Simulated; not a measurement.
# Screened interactions in Rb2NbF6 (started from the K2PtCl6 type) (Fm-3m)

Aim: U, U′ and J for the Nb t2g shell of Rb2NbF6 (started from the K2PtCl6 type) (Fm-3m).

Calculated with an electronic-structure code; non-magnetic LDA, then constrained RPA, plane waves, PAW.

The structure was built from a prototype and need not be the compound's stable phase.

## (1) The structure

It takes space group Fm-3m (No. 225, cubic). The conventional cell has a = 8.379 Å, b = 8.379 Å, c = 8.379 Å, α = 90.00°, β = 90.00°, γ = 90.00°. Nearest to Rb lie 12 F at 2.97 Å. Nb has 6 F at 1.96 Å nearest. Nearest to F lie 1 Nb at 1.96 Å and 4 Rb at 2.97 Å. Farther neighbours and most contacts between anions are not listed.

The structure was relaxed with LDA. The structure type comes from a generator and need not be one that this composition takes. The structure was generated from a model, not taken from a measurement. The runs that relaxed it are not among those shown. The program's search for lower electronic states was switched off, so nothing shows that the state found is the lowest. The default PAW set here is soft_2. Its files were made with PBE.

## (2) LDA bands and orbital weights

This step: DFT, LDA, plane waves, PAW.

Input file input.yaml:

```yaml
crystal:
  lattice:
    - [4.18966448, 0.0, 4.18966448]
    - [4.18966448, 4.18966448, 0.0]
    - [0.0, 4.18966448, 4.18966448]
  atoms:
    - { symbol: Rb, position: [0.25, 0.25, 0.25] }
    - { symbol: Rb, position: [0.75, 0.75, 0.75] }
    - { symbol: Nb, position: [0.0, 0.0, 0.0] }
    - { symbol: F, position: [0.2337295529, 0.2337295529, 0.7662704471] }
    - { symbol: F, position: [0.7662704471, 0.7662704471, 0.2337295529] }
    - { symbol: F, position: [0.2337295529, 0.7662704471, 0.2337295529] }
    - { symbol: F, position: [0.7662704471, 0.2337295529, 0.7662704471] }
    - { symbol: F, position: [0.7662704471, 0.2337295529, 0.2337295529] }
    - { symbol: F, position: [0.2337295529, 0.7662704471, 0.7662704471] }
kpoints:
  mp_grid: { grid: [8, 8, 8] }
  band_path:
    path:
      - [[0.0, 0.0, 0.0], [0.5, 0.0, 0.5], [0.625, 0.25, 0.625]]
      - [[0.375, 0.375, 0.75], [0.0, 0.0, 0.0], [0.5, 0.5, 0.5], [0.5, 0.25, 0.75], [0.5, 0.0, 0.5]]
    npoints: 10
hamiltonian:
  xc: lda
scf:
  occupations: { method: gaussian, width: 0.08 }
  n_extra_bands: 19
  max_iter: 150
  lower_state_search: "off"
output:
  eigenvalues: true
  forces: true
  stress: true
  fatbands: true
  write_density: true
  write_potential: true
  elf: true
  volumetric_format: npy
```

Started as:

```bash
> dft run input.yaml --threads 8 --pin off --max-ram 14745MiB --backend cpu --events-out ev --progress --plain --runs-dir out
```

Numbers of over 12 decimals in the logs are rounded to 6 here.

The program printed:

```text
scf.n_extra_bands = 19 over 37 filled bands (N_el = 73.0): the run solves 56 bands
Engine: dft, aarch64-unknown-linux-gnu
Pseudopotentials: kind: paw
Pseudopotential: Rb, paw, valence charge 9, recommended cutoff 420 eV (normal), Rb.paw
Pseudopotential: Nb, paw, valence charge 13, recommended cutoff 420 eV (normal), Nb.paw
Pseudopotential: F, paw, valence charge 7, recommended cutoff 420 eV (normal), F.paw
Functional definition: SPW92
  exchange = slater_x
  correlation = pw_c
Crystal: 9 atoms, lattice volume = 147.085 Å³
Basis set: ecut = 420 eV, 2891 PW (Γ)
Bands: 56, of which v1, the nominal top of the filled ones, is band 37 counted from 1 (36 counted from 0)
Symmetry: 48 space group operations
Space group: Fm-3m (ITA 225), of the structure as read, at distance tolerance 5.3e-5 Å
k-points: 29 of 512
Non-local potential: Rb, projectors of the file, l = 0: 3, l = 1: 2, l = 2: 2
Non-local potential: Nb, projectors of the file, l = 0: 3, l = 1: 2, l = 2: 2, l = 3: 1
Non-local potential: F, projectors of the file, l = 0: 2, l = 1: 2, l = 2: 1
PAW form: soft (Blöchl's): semilocal exchange-correlation on the pseudo side does not see the compensation charge
PAW frozen core: Rb, regenerated for the run's functional, and the local potential with it (the file was generated under x = pbe(κ = 0.804, μ = 0.219515), c = pbe(β = 0.066725))
PAW frozen core: Nb, regenerated for the run's functional, and the local potential with it (the file was generated under x = pbe(κ = 0.804, μ = 0.219515), c = pbe(β = 0.066725))
PAW frozen core: F, regenerated for the run's functional, and the local potential with it (the file was generated under x = pbe(κ = 0.804, μ = 0.219515), c = pbe(β = 0.066725))
PAW one-centre angular grid: Rb, 110 points (default); XC on 64 Gauss nodes
PAW one-centre angular grid: Nb, 590 points (default); XC on 64 Gauss nodes
PAW one-centre angular grid: F, 110 points (default); XC on 64 Gauss nodes
Initial density: superposition of atomic densities (neutral atoms: chi_scale 0, normalization atom), corrected by the library's trained network
Initial wavefunctions: pseudopotential atomic-orbital guess
Functional: x = slater, c = lda
SCF iter   1: F=—  HF=-15556.458111 eV  |F-HF|=—  |Δ(HF+E_count)|=         —  Δρ=1.76e-2  dr2=3.36e-1  ethr=1.77e-3  ⟨swp⟩=6.0  Hψ=7328  notcnv=0  defer=166
preconditioner: auto → LDOS  [metal: Δε(μ)=0.003 eV  Ē_g=13.632 eV  σ=0.080 eV  W_gap=0.02  n_scr=26 (ndim 8)  ℏωp=21.4 eV  f_vac=0.104  D(μ)=19.55/eV (n_scr^D=282)  β→1.0]
SCF iter   2: F=—  HF=-15556.382493 eV  |F-HF|=—  |Δ(HF+E_count)|=   7.56e-2  Δρ=6.59e-3  dr2=5.96e-2  ethr=4.60e-4  ⟨swp⟩=2.0  Hψ=2649  notcnv=0  defer=296
SCF iter   3: F=—  HF=-15556.381156 eV  |F-HF|=—  |Δ(HF+E_count)|=   1.34e-3  Δρ=5.48e-3  dr2=5.07e-2  ethr=8.17e-5  ⟨swp⟩=1.6  Hψ=1810  notcnv=0  defer=296
SCF iter   4: F=—  HF=-15556.376505 eV  |F-HF|=—  |Δ(HF+E_count)|=   4.65e-3  Δρ=3.13e-3  dr2=2.77e-2  ethr=6.95e-5  ⟨swp⟩=1.1  Hψ=1381  notcnv=0  defer=296
SCF iter   5: F=—  HF=-15556.372490 eV  |F-HF|=—  |Δ(HF+E_count)|=   4.01e-3  Δρ=2.39e-3  dr2=1.38e-2  ethr=3.79e-5  ⟨swp⟩=1.2  Hψ=1341  notcnv=0  defer=296
SCF iter   6: F=—  HF=-15556.368962 eV  |F-HF|=—  |Δ(HF+E_count)|=   3.53e-3  Δρ=6.15e-4  dr2=5.85e-4  ethr=1.88e-5  ⟨swp⟩=2.2  Hψ=1988  notcnv=0  defer=296
SCF iter   7: F=—  HF=-15556.368817 eV  |F-HF|=—  |Δ(HF+E_count)|=   1.45e-4  Δρ=8.96e-5  dr2=9.08e-6  ethr=8.02e-7  ⟨swp⟩=2.1  Hψ=2414  notcnv=0  defer=292
SCF iter   8: F=—  HF=-15556.368820 eV  |F-HF|=—  |Δ(HF+E_count)|=   2.56e-6  Δρ=1.54e-5  dr2=2.65e-7  ethr=1.24e-8  ⟨swp⟩=2.1  Hψ=2491  notcnv=0  defer=292
SCF iter   9: F=-15556.368820 eV  HF=-15556.368820 eV  |F-HF|=1.47e-9  |Δ(HF+E_count)|=   7.78e-8  Δρ=3.26e-6  dr2=1.04e-8  ethr=1.37e-10  ⟨swp⟩=15.6  Hψ=13150  notcnv=0
SCF 1 converged in 9 iterations: F = -15556.368820 eV  dr2 = 1.04e-8
  greatest PAW one-centre occupation: 0.997 electrons in one spin orbital (limit 2), on the Nb atom at site 2 (counted from 0), in its partial waves of l = 0
NSCF: frozen V_eff on 62 k-points
SCF converged after 9 iterations
Free energy (F): -15556.368820 eV
Harris-Foulkes:  -15556.368820 eV  (|F-HF|=1.47e-9)
Internal energy: -15556.304226 eV  (E = F + TS)
E sigma→0 (E₀):  -15556.336523 eV
Entropy (-TS):   -0.064594 eV (-7.177 meV/atom)
Fermi energy:    7.798264 eV
--- Per-component energies (eV) ---
  E_band       = -574.150139
  E_kinetic    = 2013.280512
  E_local      = -6263.489479  (includes V_loc(G=0)·N_el)
  E_nonlocal   = 930.756384
  E_hartree    = 2213.748161
  E_xc         = -900.687997
  E_vxc        = -1091.382454  (∫ρ·V_xc dr)
  E_paw        = -9135.886665  (= ΣΔE_a)
  E_vpaw       = -590.825871  (= ΣTr[D̂ρ^β])
  E_aug_tail   = 0.012054  (compensation charges beyond the density's cutoff)
  E_ewald      = -4415.684918
  E_core_change = 1.647723  (= ΣΔE_core)
  E_smearing   = -0.064594  (= −TS)
  E_closure    = -0.000000  (closes the sum)
  Σ components = -15556.368820   (vs F -15556.368820, Δ=0.00e0)
--- Forces (eV/Å), atoms counted from 1 ---
  atom   1  Rb    -0.00000000    -0.00000000    -0.00000000
  atom   2  Rb    -0.00000000    -0.00000000    -0.00000000
  atom   3  Nb    -0.00000000     0.00000000     0.00000000
  atom   4  F      0.00191517     0.00000000    -0.00000000
  atom   5  F     -0.00191517    -0.00000000     0.00000000
  atom   6  F      0.00000000    -0.00000000     0.00191517
  atom   7  F      0.00000000    -0.00000000    -0.00191517
  atom   8  F     -0.00000000     0.00191517    -0.00000000
  atom   9  F      0.00000000    -0.00191517     0.00000000
  max |Σ_I F_I| component: 7.95e-18 eV/Å
--- Stress (GPa, compression-positive) ---
        0.020806      -0.000000       0.000000
       -0.000000       0.020806      -0.000000
        0.000000       0.000000       0.020806
  P = ⅓ Tr σ = 0.0208 GPa (0.208 kbar)
--- Band table (eV; the first three rows and the last of 29) ---
  k-point 0: bands = [... 33 lower, 1.5550, 1.5550, 1.5550, 7.7591, 7.7591, 7.7591, 9.2640, 11.1732, ... 15 higher]
  k-point 1: bands = [... 33 lower, 1.5356, 1.5356, 1.5388, 7.7750, 7.7761, 7.7761, 9.4594, 11.2731, ... 15 higher]
  k-point 2: bands = [... 33 lower, 1.4826, 1.4826, 1.4945, 7.8129, 7.8146, 7.8146, 9.9895, 11.5127, ... 15 higher]
  k-point 28: bands = [... 33 lower, 1.2030, 1.4160, 1.4160, 7.8816, 7.8816, 7.9743, 11.2063, 11.9672, ... 15 higher]
```

Run time: 5.5 s. Hardware: 8 threads of Arm Neoverse V2, shared host; peak memory 0.75 GiB.

In the SCF lines HF is the Harris–Foulkes energy and dr2 the Hartree energy of the density residual, in eV; the loop may stop once dr2 is under the threshold and the program's other checks hold. Hψ counts applications of the Hamiltonian.

Numbers from this step:

| Quantity | Value |
| --- | --- |
| pressure | 0.02081 GPa |

Electronic bands along the path, in eV, zero at the Fermi level:

| point | band 33 | band 34 | band 35 | band 36 | band 37 | band 38 | band 39 | band 40 |
| --- | --- | --- | --- | --- | --- | --- | --- | --- |
| Γ | -6.44 | -6.24 | -6.24 | -6.24 | -0.04 | -0.04 | -0.04 | 1.47 |
| halfway | -6.55 | -6.37 | -6.37 | -6.25 | -0.02 | 0.07 | 0.07 | 2.38 |
| X | -6.58 | -6.57 | -6.57 | -6.26 | 0.00 | 0.18 | 0.18 | 3.19 |
| halfway | -6.57 | -6.56 | -6.56 | -6.27 | 0.01 | 0.17 | 0.17 | 3.25 |
| U | -6.54 | -6.52 | -6.51 | -6.32 | 0.04 | 0.15 | 0.15 | 3.38 |
| jump to K | -6.54 | -6.52 | -6.51 | -6.32 | 0.04 | 0.15 | 0.15 | 3.38 |
| halfway | -6.48 | -6.36 | -6.33 | -6.32 | 0.03 | 0.04 | 0.05 | 2.50 |
| Γ | -6.44 | -6.24 | -6.24 | -6.24 | -0.04 | -0.04 | -0.04 | 1.47 |
| halfway | -6.48 | -6.32 | -6.32 | -6.30 | 0.01 | 0.02 | 0.02 | 2.19 |
| L | -6.47 | -6.43 | -6.43 | -6.38 | 0.07 | 0.07 | 0.07 | 3.56 |
| halfway | -6.53 | -6.47 | -6.40 | -6.39 | 0.07 | 0.08 | 0.12 | 3.59 |
| W | -6.62 | -6.60 | -6.38 | -6.38 | 0.08 | 0.08 | 0.18 | 3.41 |
| halfway | -6.60 | -6.59 | -6.51 | -6.29 | 0.02 | 0.15 | 0.18 | 3.29 |
| X | -6.58 | -6.57 | -6.57 | -6.26 | 0.00 | 0.18 | 0.18 | 3.19 |

Of the projections kept (Nb 4d, F 2p), the largest for each band there; the rest of the weight can lie on other orbitals:

| point | band 33 | band 34 | band 35 | band 36 | band 37 | band 38 | band 39 | band 40 |
| --- | --- | --- | --- | --- | --- | --- | --- | --- |
| Γ | F 2p 0.98 | F 2p 1.00 | F 2p 1.00 | F 2p 1.00 | Nb 4d 0.74 | Nb 4d 0.74 | Nb 4d 0.74 | - |
| X | F 2p 0.98 | F 2p 0.98 | F 2p 0.98 | F 2p 1.00 | Nb 4d 0.74 | Nb 4d 0.77 | Nb 4d 0.77 | Nb 4d 0.66 |
| U | F 2p 0.98 | F 2p 0.99 | F 2p 0.98 | F 2p 0.99 | Nb 4d 0.74 | Nb 4d 0.77 | Nb 4d 0.77 | Nb 4d 0.63 |
| K | F 2p 0.98 | F 2p 0.99 | F 2p 0.98 | F 2p 0.99 | Nb 4d 0.74 | Nb 4d 0.77 | Nb 4d 0.77 | Nb 4d 0.63 |
| Γ | F 2p 0.98 | F 2p 1.00 | F 2p 1.00 | F 2p 1.00 | Nb 4d 0.74 | Nb 4d 0.74 | Nb 4d 0.74 | - |
| L | F 2p 0.98 | F 2p 0.98 | F 2p 0.98 | F 2p 1.00 | Nb 4d 0.75 | Nb 4d 0.75 | Nb 4d 0.75 | F 2p 0.05 |

Electrostatic potential energy in the ac plane of the conventional cell at fractional y = 0.000, with atoms of Nb and F within 0.2 Å of it. With pseudopotentials it is smooth inside the atoms' cores, unlike the true potential.

Values in eV, 12 rows by 16 columns, each cell a mean:
```
-48 -25  -3 -22 -17   9  12  12  12  12  11  -7 -25  -7 -13 -45
-12   2   8   9  10  11  12  11  11  12  11  10  10   8   5  -7
-37  -3  10   9   9  10   9 -17 -24   3  10  10   9  10   6 -30
-12   7  10  10   9   9   6 -25 -32  -1   9   9  10  10  10  -7
 12  12  11  10   7   8   2 -12 -16  -2   7   7   9  11  12  12
 12  12  11 -15 -34 -14 -18 -50 -52 -31  -7 -32 -26   7  12  12
 12  12  11  -7 -25  -7 -13 -45 -48 -25  -3 -22 -17   9  12  12
 11  12  11  10  10   8   5  -7 -12   2   8   9  10  11  12  11
-24   3  10  10   9  10   6 -30 -37  -3  10   9   9  10   9 -17
-32  -1   9   9  10  10  10  -7 -12   7  10  10   9   9   6 -25
-16  -2   7   7   9  11  12  12  12  12  11  10   7   8   2 -12
-52 -31  -7 -32 -26   7  12  12  12  12  11 -15 -34 -14 -18 -50
```
Columns run along a (8.4 Å; values clipped at the 3rd and 97th percentile), rows up along c (8.4 Å), edges of the conventional cell, whose origin can differ from the input's. Atoms in or near the plane, at fractional coordinates: Nb at (0.00, 0.00), Nb at (0.50, 0.50), F at (0.23, 0.00), F at (0.73, 0.50), F at (0.27, 0.50), F at (0.77, 0.00), F at (0.00, 0.23), F at (0.50, 0.73), F at (0.00, 0.77), F at (0.50, 0.27).

Valence density in the ac plane of the conventional cell at fractional y = 0.000, with atoms of Nb and F within 0.2 Å of it. It is the smooth field of the valence electrons, not physical close to the nuclei.

Ten even steps from '0' (0 e/Å³) to '9' (12 e/Å³), each cell a mean:
```
43103740000000002651024
21000110000000000110002
00000000000000000000000
20000000000000000000001
72000000001220000000015
93000000003961000000016
31000000003751000000002
00000000001210000000000
00000000000000000000000
00000110001210001100000
00000473013431015620000
00001694113442027920000
00000231002331013310000
00000000000110000000000
00000000000100000000000
10000000001430000000000
62000000003971000000014
93000000002641000000017
41000000000100000000003
10000000000000000000000
10000000000000000000001
32001320000000001320013
43114961000000003972024
```
Columns run along a (8.4 Å), rows up along c (8.4 Å), edges of the conventional cell, whose origin can differ from the input's. Atoms in or near the plane, at fractional coordinates: Nb at (0.00, 0.00), Nb at (0.50, 0.50), F at (0.23, 0.00), F at (0.73, 0.50), F at (0.27, 0.50), F at (0.77, 0.00), F at (0.00, 0.23), F at (0.50, 0.73), F at (0.00, 0.77), F at (0.50, 0.27).

[end of part 1 of 2]

[Paths, hosts, dates, memory and timing lines, banners, echoed tables and standing remarks are left out of the program output.]

[Logs are printed without paths, hosts, clocks, repeated set-up lines and the standing remarks that a program may print on its own settings, such as how far it seeks lower states.]

[Runs of the session that timed out or met a known fault of the program may be left out.]

[Hosts, paths, dates, database ids (printed as entryN), source tags and the programs' standing remarks are cut or masked in the printed files.]
